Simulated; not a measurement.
# Quasiparticle gap of GaS (GaSe type monolayer), part 2 of 2

How far does one-shot GW move the PBE gap of GaS (GaSe type monolayer)?

PBE, then G0W0 on it, plane waves, PAW. Known limits of the many-body steps: not at the basis limit; coarse mesh for a sheet; no spin-orbit coupling.

So far. Step 2 (The PBE band structure): The gap is indirect, with the least direct gap 0.17 eV higher. Step 3 (The quasiparticle correction): The gap on the mesh goes from 2.54 eV to 3.85 eV, a correction of +1.31 eV. Between the two edge states, bare exchange in place of the xc potential would open the gap by 6.08 eV, and correlation takes back 4.77 eV.

## (3) The quasiparticle correction (continued)

Level of this step: G0W0 on PBE, plane waves, PAW; PAW set soft_1.

How the two edges are built up, in eV (the quasiparticle level is the starting level plus Σx plus Σc less Vxc):

```csv
run,edge,start,Σx,Σc,Vxc,Z,QP
G0W0,valence top,-6.27,-16.63,1.55,-14.31,0.76,-7.04
G0W0,conduction bottom,-3.73,-8.29,-3.22,-12.05,0.79,-3.18
```

The mesh misses an edge: the PBE gap is 2.54 eV on it and 2.54 eV over path and its own mesh together. Taking the shift of +1.31 eV as rigid gives 3.85 eV for the zone.

## (4) Spin-orbit coupling

The many-body steps leave out spin-orbit coupling, so its effect is taken from a two-component run, with twice the bands.

This step: DFT, PBE with spin-orbit coupling, plane waves, PAW; PAW set soft_1.

input.yaml reads:

```yaml
crystal:
  lattice:
    - [3.5920974982, 0.0, 0.0]
    - [-1.7960487491, 3.1108476863, 0.0]
    - [0.0, 0.0, 32.5]
  atoms:
    - { symbol: Ga, position: [0.3333333333, 0.6666666667, 0.5377027819] }
    - { symbol: Ga, position: [0.3333333333, 0.6666666667, 0.4622972181] }
    - { symbol: S, position: [0.6666666667, 0.3333333333, 0.571334779] }
    - { symbol: S, position: [0.6666666667, 0.3333333333, 0.428665221] }
  periodic: [true, true, false]
kpoints:
  mp_grid: { grid: [6, 6, 1] }
  band_path:
    path:
      - [0.0, 0.0, 0.0]
      - [0.5, 0.0, 0.0]
      - [0.3333333333, 0.3333333333, 0.0]
      - [0.1, 0.1, 0.0]
    npoints: 1
hamiltonian:
  xc: pbe
  pseudopotentials: { kind: paw_fr, paw: { folder: soft_1 } }
scf:
  occupations: { method: fixed }
  n_extra_bands: 10
magnetization:
  noncollinear: true
  spin_orbit: true
output:
  eigenvalues: true
  write_density: true
  write_potential: true
  elf: true
  volumetric_format: npy
```

Run with:

```bash
> dft run input.yaml --threads 3 --pin off --max-ram 92160MiB --backend cuda --events-out ev --progress --plain --runs-dir out --devices 1 --max-vram 13GiB
```

Numbers of over 12 decimals in the logs are rounded to 6 here.

Output:

```text
[...]
GPUs: using 1 of 1 available (devices: 1).
[...]
non-collinear run that drives no moment, with spin-orbit: no starting moment large enough to seed its density (crystal.atoms[].spin), no starting occupations that ask for one, no magnetisation constraint and no magnetic field, so the semilocal B_xc is pinned to zero
[...]
GPU FFT provider: cuFFT
GPU libraries: cuBLAS 13.8.2, cuFFT 12.4.0, cuSOLVER 12.3.4
Crystal: 4 atoms, lattice volume = 363.170 Å³
Basis set: ecut = 420 eV, 6985 PW (Γ)
Bands: 48, of which v1, the nominal top of the filled ones, is band 38 counted from 1 (37 counted from 0)
Symmetry: 12 space group operations + 12 with time reversal
[...]
k-points: 7 of 36 (time reversal used)
Projection manifold: j_resolved (fully-relativistic pseudo-atomic orbitals)
[...]
GPU buffer pool allocated for 140625 grid points (all kernels)
[...]
SCF iter   1: F=—  HF=-9373.400068 eV  |F-HF|=—  |Δ(HF+E_count)|=         —  Δρ=2.13e-2  dr2=1.88e0  dr2_m=0.00e0 (ungated)  ethr=3.10e-3  |M|=0.00e0 ∫|m|=0.00e0 μB  |m|>n=0.0e0 m-floor=0.0e0 τ_xc=0.0e0  β_m=0.30  ⟨swp⟩=7.6  Hψ=1823  notcnv=0  defer=42
[...]
spin=Noncollinear: Resta preconditioning applied to the charge; magnetization (m_x, m_y, m_z) channels mix plain (no charge-response kernel on spin).
SCF iter   2: F=—  HF=-9373.023952 eV  |F-HF|=—  |Δ(HF+E_count)|=   3.76e-1  Δρ=1.38e-2  dr2=5.21e-1  dr2_m=0.00e0 (ungated)  ethr=3.10e-3  |M|=0.00e0 ∫|m|=0.00e0 μB  |m|>n=0.0e0 m-floor=0.0e0 τ_xc=0.0e0  β_m=0.44  ⟨swp⟩=3.7  Hψ=556  notcnv=0  defer=42
[...]
SCF iter   9: F=-9372.959651 eV  HF=-9372.959651 eV  |F-HF|=3.74e-9  |Δ(HF+E_count)|=   1.45e-7  Δρ=1.43e-6  dr2=8.27e-9  dr2_m=0.00e0 (ungated)  ethr=2.63e-10  |M|=0.00e0 ∫|m|=0.00e0 μB  |m|>n=0.0e0 m-floor=0.0e0 τ_xc=0.0e0  ⟨swp⟩=22.1  Hψ=2123  notcnv=0
SCF 1 converged in 9 iterations: F = -9372.959651 eV  dr2 = 8.27e-9
[...]
concurrent solve slots: 2 of 3 are kept, ahead of what memory takes: no pass of the eigensolver takes more rounds on 2
[...]
SCF converged after 9 iterations
Magnetization: |M| = 0.0000 μB,  M = (+0.0000, +0.0000, +0.0000) μB
Absolute magnetization: 0.0000 μB (∫|m|)
  site 0: m = (+0.0000, +0.0000, +0.0000) μB, |m| = 0.0000 μB  (R = 0.97 Å)
  site 1: m = (+0.0000, +0.0000, +0.0000) μB, |m| = 0.0000 μB  (R = 0.97 Å)
  site 2: m = (+0.0000, +0.0000, +0.0000) μB, |m| = 0.0000 μB  (R = 0.97 Å)
  site 3: m = (+0.0000, +0.0000, +0.0000) μB, |m| = 0.0000 μB  (R = 0.97 Å)
Free energy (F): -9372.959651 eV
[...]
Internal energy: -9372.959651 eV  (E = F + TS)
E sigma→0 (E₀):  -9372.959651 eV
Fermi energy:    -6.268410 eV
[...]
--- Band table (eV; the first three rows and the last of 7) ---
  k-point 0: bands = [... 34 lower, -6.9454, -6.9454, -6.3704, -6.3704, -3.6617, -3.6617, -2.5935, -2.5935, ... 6 higher]
  k-point 1: bands = [... 34 lower, -7.3316, -7.3316, -6.2684, -6.2684, -2.7165, -2.7165, -2.3544, -2.3544, ... 6 higher]
  k-point 2: bands = [... 34 lower, -7.9087, -7.9087, -6.6951, -6.6951, -3.4971, -3.4971, -3.0318, -3.0318, ... 6 higher]
  k-point 6: bands = [... 34 lower, -7.8226, -7.8082, -7.6261, -7.6063, -3.5279, -3.5077, -2.3873, -2.3604, ... 6 higher]
  ° read free of the cell's end (the report's vacuum.weakly_bound_levels)
```

The job ended after 9.5 s (1 × NVIDIA H100 80GB HBM3 (shared by 6 runs) with 3 threads of AMD EPYC 7R13 (Zen 3), shared host; peak memory 1.1 GiB; 9.2 s of CPU time).

Numbers from this step:

| Quantity | Value |
| --- | --- |
| gap | 2.536 eV |
| valence top at | k = (0.100, 0.100, 0.000) |
| conduction bottom at | M |
| least direct gap | 2.709 eV |
| cell height | 32.5 Å |
| thickness between outer atoms | 4.637 Å |
| ionisation potential (top face) | 6.261 eV |
| electron affinity (top face) | 3.725 eV |

The gap is that of PBE.

With spin-orbit coupling the PBE gap goes from 2.538 eV to 2.536 eV, a change of −0.002 eV, read at the same corners and edge points and on the mesh. Added to the G0W0 gap, 3.848 eV (3.854 eV on the mesh, less 0.006 eV for edges off it), it gives 3.846 eV.

## (5) Outcome

| Property | Result |
| --- | --- |
| PBE gap | 2.54 eV, indirect |
| G0W0 gap on the mesh | 3.85 eV, from k = (0.000, 0.167, 0.000) to k = (0.000, -0.500, 0.000) |
| G0W0 gap over the zone (rigid shift) | 3.85 eV |
| with the spin-orbit change | 3.85 eV |
| GW settings | 6×6×1 mesh, 482 empty bands, screening to 70 eV, PAW set soft_1 files |
| known limits | not at the basis limit; coarse mesh for a sheet |

G0W0 changes the gap by +1.31 eV, from 2.54 eV to 3.85 eV on the mesh: the valence edge shifts by −0.77 eV and the conduction edge by +0.54 eV on the run's own scale; in a sheet such absolute shifts are far from their band limit. Z is 0.76 and 0.79 at the edges, as usual for well-defined quasiparticles. The GW step took 43 s, about 6.5 times the 6.7 s of the PBE step. The run is at finite bands, cutoff and mesh; with a second rung (212 bands and 38 eV gave 3.74 eV, 501 bands and 70 eV 3.85 eV), a line in one over the bands estimates the limit at 3.93 eV on this mesh. The mesh in the plane is coarse for a sheet; gap and any exciton binding can still move on denser ones.

[Paths, hosts, dates, memory and timing lines, banners, echoed tables and standing remarks are left out of the program output.]

[Logs are printed without paths, hosts, clocks, repeated set-up lines and the standing remarks that a program may print on its own settings, such as how far it seeks lower states.]

[Runs of the session that timed out or met a known fault of the program may be left out.]

[Cells called generated may have been cut or substituted from an entry of the Crystallography Open Database or the Materials Project.]

[Hosts, paths, dates, database ids (printed as entryN), source tags and the programs' standing remarks are cut or masked in the printed files.]
